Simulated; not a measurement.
# Simulated STM of Fe(110)-(2x1)-Ge, longbridge site, part 3 of 3

Aim: Tersoff-Hamann images and vacuum spectra of Fe(110)-(2x1)-Ge, longbridge site.

Plane-wave DFT, LDA, built-in PAW (the session's first sound run).

So far. Step 2 (Relaxing the slab): The work function of the upper face is 4.89 eV. Step 3 (Band densities for the images): Over the biases and setpoints the corrugation runs from 0.27 to 0.92 Å.

**4. Varying the input**

Level of this step: plane-wave DFT, LDA, built-in PAW; Tersoff-Hamann images.

A run with a changed input: it repeats the earlier run that gave the images with kpoints.mp_grid.grid from [14, 26, 1] to [3, 6, 1]; its output block differs too.

input.yaml

```yaml
crystal:
  lattice:
    - [4.9709858177, 0.0, 0.0]
    - [0.8284976363, 2.3433451873, 0.0]
    - [0.0, 0.0, 25.2201347418]
  atoms:
    - { symbol: Fe, position: [0.0, 0.0, 0.3370322993], spin: 2.5 }
    - { symbol: Fe, position: [0.5, 0.0, 0.3370322993], spin: 2.5 }
    - { symbol: Fe, position: [0.25, 0.5, 0.4174996117], spin: 2.5 }
    - { symbol: Fe, position: [0.75, 0.5, 0.4174996117], spin: 2.5 }
    - { symbol: Fe, position: [0.0, 0.0, 0.4932216426], spin: 2.5 }
    - { symbol: Fe, position: [0.5, 0.0, 0.4913033773], spin: 2.5 }
    - { symbol: Fe, position: [0.2626550586, 0.463421606, 0.5663735753], spin: 2.5 }
    - { symbol: Fe, position: [0.7373449414, 0.536578394, 0.5663735753], spin: 2.5 }
    - { symbol: Ge, position: [0.0, 0.0, 0.6378443828] }
magnetization:
  spin_polarized: true
kpoints:
  mp_grid: { grid: [3, 6, 1] }
hamiltonian:
  xc: lda
scf:
  occupations: { method: fermi_dirac, width: 0.05 }
  convergence: { dr2_threshold: 1.0e-09 }
  n_extra_bands: 20
efield:
  axis: 3
  dipole_correction: true
  ramp_position: 0.97
  ramp_width: 0.06
output:
  band_densities: [{ e_range: [-0.7, 0] }, { e_range: [0, 0.7] }]
  write_potential: true
  write_density: true
  volumetric_format: npy
```

On the command line:

```sh
dft run input.yaml --threads 4 --pin off --max-ram 6144MiB --backend cpu --events-out ev --progress --plain --runs-dir out
```

Numbers of over 12 decimals in the logs are rounded to 6 here.

What it wrote:

```text
[...]
Crystal: 9 atoms, lattice volume = 293.783 Å³
Basis set: ecut = 420 eV, 5731 PW (Γ)
Bands: 91, of which v1, the nominal top of the filled ones, is band 71 counted from 1 (70 counted from 0)
Symmetry: 2 space group operations
k-points: 10 of 18
[...]
Starting moments: Σ|m| = 20 μB on 8 of 9 sites
[...]
SCF iter   1: F=—  HF=-39570.168291 eV  |F-HF|=—  |Δ(HF+E_count)|=         —  Δρ=3.84e-2 (↑3.35e-2 ↓3.84e-2)  dr2=2.23e1  dr2_m=1.27e0  M=17.954 μB ∫|m|=18.162 μB  β_m=1.00  ethr=3.10e-3  p=0.000 e·Å  D=1.73e-6 V/Å  ΔV_dip=-0.00 eV  dr2_dipole=1.82e-1  V_vac-E_F(+/−)=7.75/7.75 eV  ⟨swp⟩=10.2  Hψ=9451  notcnv=0  defer=6
[...]
SCF iter  17: F=-39571.380384 eV  HF=-39571.380384 eV  |F-HF|=1.16e-10  |Δ(HF+E_count)|=   9.13e-9  Δρ=4.95e-8 (↑4.95e-8 ↓2.56e-8)  dr2=1.91e-11  dr2_m=8.70e-13  M=18.137 μB ∫|m|=18.821 μB  ethr=1.00e-12  p=0.011 e·Å  D=6.55e-3 V/Å  ΔV_dip=-0.17 eV  dr2_dipole=2.04e-12  V_vac-E_F(+/−)=4.92/5.09 eV  ⟨swp⟩=1.9  Hψ=4275  notcnv=0
SCF 1 converged in 17 iterations: F = -39571.380384 eV  dr2 = 1.91e-11
[...]
SCF converged after 17 iterations
Magnetization: 18.1372 μB (80.0686 up, 61.9314 down)
Absolute magnetization: 18.8234 μB (∫|ρ↑−ρ↓|, with the PAW one-centre terms)
[...]
Per-site moments (μB) at R_I (Å): [(2.575589, 1.025266), (2.586022, 1.025266), (2.255829, 0.969490), (2.255829, 0.969490), (2.184384, 0.985370), (2.188908, 0.958320), (2.004068, 0.958320), (2.004068, 0.958320), (-0.054051, 0.973669)]
Free energy (F): -39571.380384 eV
[...]
Internal energy: -39571.316415 eV  (E = F + TS)
E sigma→0 (E₀):  -39571.348400 eV
Entropy (-TS):   -0.063968 eV (-7.108 meV/atom)
Fermi energy:    3.215594 eV
Dipole field:    D = 0.006548 V/Å  (p = 0.010631 e·Å, saw-weighted, corrected)
Work function:   Φ+ = 4.9209 eV   Φ− = 5.0860 eV
[...]
--- Band table (eV; the first three rows and the last of 20) ---
  k-point 0 ↑: bands = [... 67 lower, 2.1391, 2.1405, 2.1722, 2.1881, 2.1964, 2.2186, 2.2924, 2.3270, ... 16 higher]
  k-point 1 ↑: bands = [... 67 lower, 1.9207, 2.0191, 2.0584, 2.1215, 2.1533, 2.2258, 2.2612, 2.3240, ... 16 higher]
  k-point 2 ↑: bands = [... 67 lower, 2.1825, 2.2333, 2.2590, 2.3290, 2.3533, 2.4377, 2.5579, 2.6353, ... 16 higher]
  k-point 9 ↓: bands = [... 67 lower, 3.9354, 4.1307, 4.2163, 4.3474, 4.5597, 4.6245, 4.6794, 4.7078, ... 16 higher]
--- Band densities, each state counted as filled ---
  window                                       electrons  max residual (eV)  cut levels
  e_range: [-0.7, 0]                 5.388889 + 3.833333             3.1e-6           0
  e_range: [0, 0.7]                  1.555556 + 3.277778             9.0e-5           0
```

The job ended after 52 s (4 threads of Arm Neoverse V1, shared host; peak memory 1.2 GiB).

```csv
quantity,this run,earlier run,difference
"work function, upper face (eV)",4.921,4.893,0.028
"work function, lower face (eV)",5.086,5.048,0.038
dipole along the normal (e·Å),0.01063,0.01001,6.2e-4
total moment (μB),18.14,18.05,0.089
decay constant at -0.7 V (Å⁻¹),1.285,1.284,0.0012
"corrugation at -0.7 V, setpoint from 3 Å (Å)",0.8192,0.8026,0.017
"corrugation at -0.7 V, setpoint from 3 Å, polarised tip (Å)",0.7519,0.7631,-0.011
decay constant at +0.7 V (Å⁻¹),1.203,1.200,0.0026
"corrugation at +0.7 V, setpoint from 3 Å (Å)",0.9237,0.8467,0.077
```

What moves beyond 0.01 in its unit (for the dipole 0.5 % and 5e-5 e·Å, for corrugations under 0.1 Å a tenth of their size): dipole along the normal (+0.000622 e·Å), corrugation at +0.7 V, setpoint from 3 Å (+0.0771 Å), total moment (+0.0889 μB), work function, lower face (+0.038 eV) and work function, upper face (+0.0283 eV), among others.

The change shows in the results, which are not taken further.

**5. A changed input**

Another changed input: it repeats the earlier run that gave the images with scf.occupations.width from 0.05 to 0.1 and scf.occupations.method from fermi_dirac to gaussian; its output block differs too.

input.yaml: that of step 4 with these lines changed.

```diff
@@ -18,3 +18,3 @@
 kpoints:
-  mp_grid: { grid: [3, 6, 1] }
+  mp_grid: { grid: [14, 26, 1] }
 hamiltonian:
@@ -22,3 +22,3 @@
 scf:
-  occupations: { method: fermi_dirac, width: 0.05 }
+  occupations: { method: gaussian, width: 0.1 }
   convergence: { dr2_threshold: 1.0e-09 }
```

What it wrote:

```text
[...]
Crystal: 9 atoms, lattice volume = 293.783 Å³
Basis set: ecut = 420 eV, 5731 PW (Γ)
Bands: 91, of which v1, the nominal top of the filled ones, is band 71 counted from 1 (70 counted from 0)
Symmetry: 2 space group operations
k-points: 184 of 364
[...]
Starting moments: Σ|m| = 20 μB on 8 of 9 sites
[...]
SCF iter   1: F=—  HF=-39570.063140 eV  |F-HF|=—  |Δ(HF+E_count)|=         —  Δρ=3.67e-2 (↑3.67e-2 ↓3.64e-2)  dr2=2.21e1  dr2_m=1.34e0  M=17.396 μB ∫|m|=17.623 μB  β_m=1.00  ethr=3.10e-3  p=0.000 e·Å  D=1.73e-6 V/Å  ΔV_dip=-0.00 eV  dr2_dipole=1.78e-1  V_vac-E_F(+/−)=7.74/7.74 eV  ⟨swp⟩=9.9  Hψ=172112  notcnv=0  defer=160
[...]
SCF iter  18: F=-39571.255378 eV  HF=-39571.255378 eV  |F-HF|=1.96e-10  |Δ(HF+E_count)|=   1.06e-8  Δρ=9.60e-8 (↑9.60e-8 ↓4.27e-8)  dr2=4.86e-11  dr2_m=4.13e-12  M=18.071 μB ∫|m|=18.676 μB  ethr=1.00e-12  p=0.010 e·Å  D=5.99e-3 V/Å  ΔV_dip=-0.15 eV  dr2_dipole=8.56e-12  V_vac-E_F(+/−)=4.89/5.04 eV  ⟨swp⟩=2.2  Hψ=79356  notcnv=0
SCF 1 converged in 18 iterations: F = -39571.255378 eV  dr2 = 4.86e-11
[...]
SCF converged after 18 iterations
Magnetization: 18.0711 μB (80.0356 up, 61.9644 down)
Absolute magnetization: 18.6786 μB (∫|ρ↑−ρ↓|, with the PAW one-centre terms)
[...]
Per-site moments (μB) at R_I (Å): [(2.577644, 1.025266), (2.573245, 1.025266), (2.255924, 0.969490), (2.255924, 0.969490), (2.171162, 0.985370), (2.168585, 0.958320), (1.965481, 0.958320), (1.965481, 0.958320), (-0.048030, 0.973669)]
Free energy (F): -39571.255378 eV
[...]
Internal energy: -39571.205353 eV  (E = F + TS)
E sigma→0 (E₀):  -39571.230365 eV
Entropy (-TS):   -0.050025 eV (-5.558 meV/atom)
Fermi energy:    3.239825 eV
Dipole field:    D = 0.005991 V/Å  (p = 0.009727 e·Å, saw-weighted, corrected)
Work function:   Φ+ = 4.8926 eV   Φ− = 5.0437 eV
[...]
--- Band table (eV; the first three rows and the last of 368) ---
  k-point 0 ↑: bands = [... 67 lower, 2.1610, 2.1652, 2.1924, 2.2016, 2.2340, 2.2347, 2.3150, 2.3426, ... 16 higher]
  k-point 1 ↑: bands = [... 67 lower, 2.1257, 2.1731, 2.1812, 2.1941, 2.2258, 2.2635, 2.2861, 2.3094, ... 16 higher]
  k-point 2 ↑: bands = [... 67 lower, 2.0557, 2.0885, 2.1715, 2.1751, 2.1968, 2.2223, 2.2860, 2.2986, ... 16 higher]
  k-point 183 ↓: bands = [... 67 lower, 4.2467, 4.2982, 4.3724, 4.4773, 4.7359, 4.7379, 4.9827, 5.0425, ... 16 higher]
--- Band densities, each state counted as filled ---
  window                                       electrons  max residual (eV)  cut levels
  e_range: [-0.7, 0]                 4.991758 + 3.928571             3.8e-6           0
  e_range: [0, 0.7]                  1.832418 + 3.692308             4.8e-4           0
```

The job ended after 16 min (4 threads; peak memory 4.7 GiB; 62 min of CPU time).

This step gave:

```
energy at zero smearing        : -39571.2304 eV
total moment                   : 18.07 μB
work function, lower face      : 5.044 eV
dipole along the normal        : 0.009727 e·Å
decay constant at +0.7 V       : 1.201 Å⁻¹
step between the vacuum levels : -0.1511 eV
```

Tip height over the top atom over a1 and a2. Constant current at the density 9.249e-05 e/Å^3, sample bias -0.7 V.

Values in Å, 12 rows by 16 columns, each cell a mean:
```
3.24 3.23 3.18 3.11 3.00 2.86 2.70 2.54 2.46 2.52 2.67 2.83 2.98 3.09 3.17 3.22
3.23 3.22 3.18 3.11 3.01 2.88 2.72 2.56 2.47 2.52 2.66 2.81 2.95 3.07 3.15 3.21
3.21 3.20 3.17 3.10 3.01 2.88 2.73 2.58 2.49 2.53 2.65 2.80 2.93 3.04 3.12 3.18
3.19 3.18 3.15 3.09 3.00 2.88 2.74 2.59 2.50 2.54 2.66 2.80 2.92 3.03 3.10 3.16
3.16 3.16 3.12 3.06 2.97 2.86 2.72 2.59 2.52 2.57 2.69 2.82 2.93 3.03 3.10 3.14
3.15 3.14 3.10 3.04 2.95 2.84 2.71 2.58 2.53 2.59 2.71 2.84 2.95 3.04 3.10 3.14
3.16 3.14 3.09 3.02 2.92 2.81 2.68 2.56 2.53 2.60 2.73 2.87 2.98 3.06 3.12 3.15
3.17 3.15 3.09 3.01 2.91 2.79 2.66 2.54 2.52 2.61 2.75 2.88 3.00 3.09 3.14 3.17
3.20 3.17 3.11 3.03 2.91 2.78 2.64 2.52 2.50 2.60 2.75 2.90 3.02 3.11 3.17 3.20
3.22 3.19 3.13 3.05 2.93 2.79 2.64 2.51 2.48 2.59 2.74 2.90 3.02 3.12 3.18 3.22
3.24 3.21 3.16 3.07 2.96 2.81 2.65 2.51 2.46 2.56 2.72 2.88 3.02 3.12 3.19 3.23
3.25 3.23 3.18 3.09 2.98 2.84 2.67 2.52 2.45 2.54 2.70 2.86 3.00 3.11 3.19 3.23
```
Columns: a1 from 0 to 0.944; rows upwards: a2 from 0 to 0.944.

Tip height over the top atom over a1 and a2. Constant current at the density 9.983e-05 e/Å^3, sample bias -0.7 V, tip polarisation 0.4 along the up spin.

Ten even steps from '_' (2.48 Å) to '@' (3.24 Å):
```
@@@@@@%%##**==::______::==++##%%@@@@
@@@@@@%%##**==::______::--++##%%@@@@
@@@@@@%%##**==::..____..--++**%%%%@@
@@@@@@%%##**==::..____..--++**##%%@@
@@@@@@%%##**==::..____..--++**##%%@@
@@@@%%%%##**==::..____::--++**##%%@@
@@@@%%%%##**==::..____::--++**##%%%%
@@%%%%####++==::..__..::--++**##%%%%
%%%%%%##**++==::..__..::==++**##%%%%
@@%%%%##**++--::..__..::==++####%%%%
@@%%%%##**++--::____..::==**##%%%%@@
@@@@%%##**++--::____..::==**##%%%%@@
@@@@%%##**++--..____..::==**##%%@@@@
@@@@%%##**++--..____..::==**##%%@@@@
@@@@%%%%**++--..____..::==**##%%@@@@
@@@@@@%%##++--::______::==**##%%@@@@
@@@@@@%%##++==::______::==**##%%@@@@
@@@@@@%%##**==::______::==**##%%@@@@
```
Columns: a1 from 0 to 0.944; rows upwards: a2 from 0 to 0.944.

Tip height over the top atom over a1 and a2. Constant current at the density 1.400e-04 e/Å^3, sample bias +0.7 V.

Ten even steps from '0' (2.41 Å) to '9' (3.26 Å):
```
999876420002457899
999876421002457899
999876421002357899
999876421002356889
999876421002356789
998876421002356789
998876421002356788
998875421002456788
988765421012456788
988765420012457889
988765320012467889
998765320012467889
998765320012467899
998865320012467899
999875320012467899
999875420012467899
999875420002467899
999876420002467899
```
Columns: a1 from 0 to 0.944; rows upwards: a2 from 0 to 0.944.

Tip height over the top atom over a1 and a2. Constant current at the density 1.389e-04 e/Å^3, sample bias +0.7 V, tip polarisation 0.4 along the up spin.

Ten even steps from '_' (2.47 Å) to '@' (3.25 Å):
```
@@@@@@%%##**==::______::==++##%%@@@@
@@@@@@%%##**==::______::--++##%%@@@@
@@@@@@%%##**==::..____..--++**%%%%@@
@@@@@@%%##**==::..____..--++**##%%@@
@@@@@@%%##**==::..____..--++**##%%@@
@@@@%%%%##**==::..____..--++**##%%@@
@@@@%%%%##++==::..____::--++**##%%%%
@@%%%%####++==::..____::--++**##%%%%
@@%%%%##**++==::______::==++**##%%%%
@@%%%%##**++--::____..::==++####%%%%
@@%%%%##**++--::____..::==++##%%%%@@
@@@@%%##**++--..____..::==**##%%%%@@
@@@@%%##**++--..____..::==**##%%@@@@
@@@@%%##**++--..____..::==**##%%@@@@
@@@@%%%%**++--..____..::==**##%%@@@@
@@@@@@%%##++--::______::==**##%%@@@@
@@@@@@%%##++==::______::==**##%%@@@@
@@@@@@%%##**==::______::==**##%%@@@@
```
Columns: a1 from 0 to 0.944; rows upwards: a2 from 0 to 0.944.

```csv
quantity,this run,earlier run,difference
"work function, upper face (eV)",4.893,4.893,1.2e-4
"work function, lower face (eV)",5.044,5.048,-0.0043
dipole along the normal (e·Å),0.009727,0.01001,-2.8e-4
total moment (μB),18.07,18.05,0.023
decay constant at -0.7 V (Å⁻¹),1.284,1.284,7.2e-5
"corrugation at -0.7 V, setpoint from 3 Å (Å)",0.8024,0.8026,-1.5e-4
"corrugation at -0.7 V, setpoint from 3 Å, polarised tip (Å)",0.7635,0.7631,4.3e-4
decay constant at +0.7 V (Å⁻¹),1.201,1.200,4.6e-4
"corrugation at +0.7 V, setpoint from 3 Å (Å)",0.8474,0.8467,6.8e-4
```

What moves beyond 0.01 in its unit (for the dipole 0.5 % and 5e-5 e·Å, for corrugations under 0.1 Å a tenth of their size): dipole along the normal (-0.000282 e·Å) and total moment (+0.0228 μB).

**6. What came out**

* work function: 4.89 eV
* filled states, sample bias -0.2 V, setpoint the mean density at 3 Å: corrugation 0.83 Å, highest over Ge
* filled states, sample bias -0.2 V, setpoint the mean density at 5 Å: corrugation 0.29 Å, highest over Ge
* filled states, sample bias -0.7 V, setpoint the mean density at 3 Å: corrugation 0.80 Å, highest over Ge
* filled states, sample bias -0.7 V, setpoint the mean density at 5 Å: corrugation 0.28 Å, highest over Ge
* filled states, sample bias -1.5 V, setpoint the mean density at 3 Å: corrugation 0.85 Å, highest over Ge
* filled states, sample bias -1.5 V, setpoint the mean density at 5 Å: corrugation 0.30 Å, highest over Ge
* empty states, sample bias +0.2 V, setpoint the mean density at 3 Å: corrugation 0.92 Å, highest over Ge
* empty states, sample bias +0.2 V, setpoint the mean density at 5 Å: corrugation 0.31 Å, highest over Ge
* empty states, sample bias +0.7 V, setpoint the mean density at 3 Å: corrugation 0.85 Å, highest over Ge
* empty states, sample bias +0.7 V, setpoint the mean density at 5 Å: corrugation 0.31 Å, highest over Ge
* empty states, sample bias +1.5 V, setpoint the mean density at 3 Å: corrugation 0.78 Å, highest over Ge
* empty states, sample bias +1.5 V, setpoint the mean density at 5 Å: corrugation 0.27 Å, highest over Ge

In words: The bright spots lie over Ge in the filled states and over Ge in the empty states, with corrugations from 0.27 to 0.92 Å. Between 3 and 5 Å the density falls as exp(−2κz) with κ from 1.15 to 1.31 Å⁻¹, so the current drops by a factor of 9.9 to 14 per ångström. A spin-polarised tip changes the corrugation; over all biases run the largest change is from 0.85 to 0.78 Å. The Tersoff-Hamann model takes an s-wave tip and leaves out forces between tip and sample. The in-plane cell was held at the value typed in, not relaxed. The magnetic order is the one reached from the typed start; other orders were not compared. Spin-orbit coupling is left out.

[Logs are printed without paths, hosts, clocks, repeated set-up lines and the standing remarks that a program may print on its own settings, such as how far it seeks lower states.]

[Hosts, paths, dates, database ids (printed as entryN), source tags and the programs' standing remarks are cut or masked in the printed files.]
